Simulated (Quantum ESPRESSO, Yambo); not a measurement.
Planning a run of Yambo 5.3.0 on SnSe2 (1T monolayer). The input:

```
optics
bss
bse
em1s
dipoles
rim_cut
rim_w
RandQpts= 3000000
RandGvec= 100 RL
CUTGeo= "slab z"
RandGvecW= 9 RL
Chimod= "HARTREE"
BSKmod= "SEX"
BSEmod= "resonant"
BSSmod= "d"
BSENGexx= 20 Ry
BSENGBlk= 4 Ry
% BSEQptR
 1 | 1 |
%
% BSEBands
 67 | 72 |
%
% BEnRange
 0 | 4 | eV
%
% BDmRange
 0.05 | 0.05 | eV
%
BEnSteps= 81
% BLongDir
 1 | 0 | 0 |
%
% BndsRnXs
 45 | 116 |
%
NGsBlkXs= 4 Ry
% LongDrXs
 1 | 1 | 0 |
%
% KfnQP_E
 1.138 | 1.0 | 1.0 |
%
WRbsWF
FFTGvecs= 47 Ry
```

```sh
OMP_NUM_THREADS=4 mpirun -n 2 yambo -F bse5.in -J bse5 -C bse5 > bse5.log
```

The stored states that it reads are on a 15×15×1 mesh. The cell holds 3 atoms: 1 Sn and 2 Se. Cell: a = 3.873 Å, b = 3.873 Å, c = 15.000 Å, α = 90.0°, β = 90.0°, γ = 120.0°. Vacuum lies along c.

Estimate wall time and host memory on 2 MPI ranks of Intel Xeon 6975P-C (Granite Rapids), shared host.

It took 20 min; on shared hardware allow 9.9 min to 39 min. Peak host memory was 2.4 GiB.

The kernel grows as the square of the matrix size, and full diagonalisation as its cube.

[Paths, hosts, dates, memory and timing lines, banners, echoed tables and standing remarks are left out of the program output.]

[Logs are printed without paths, hosts, clocks, repeated set-up lines and the standing remarks that a program may print on its own settings, such as how far it seeks lower states.]

[Runs of the session that timed out or met a known fault of the program may be left out.]

[Hosts, paths, dates, database ids (printed as entryN), source tags and the programs' standing remarks are cut or masked in the printed files.]

[This study's Quantum ESPRESSO runs used version 7.5.]
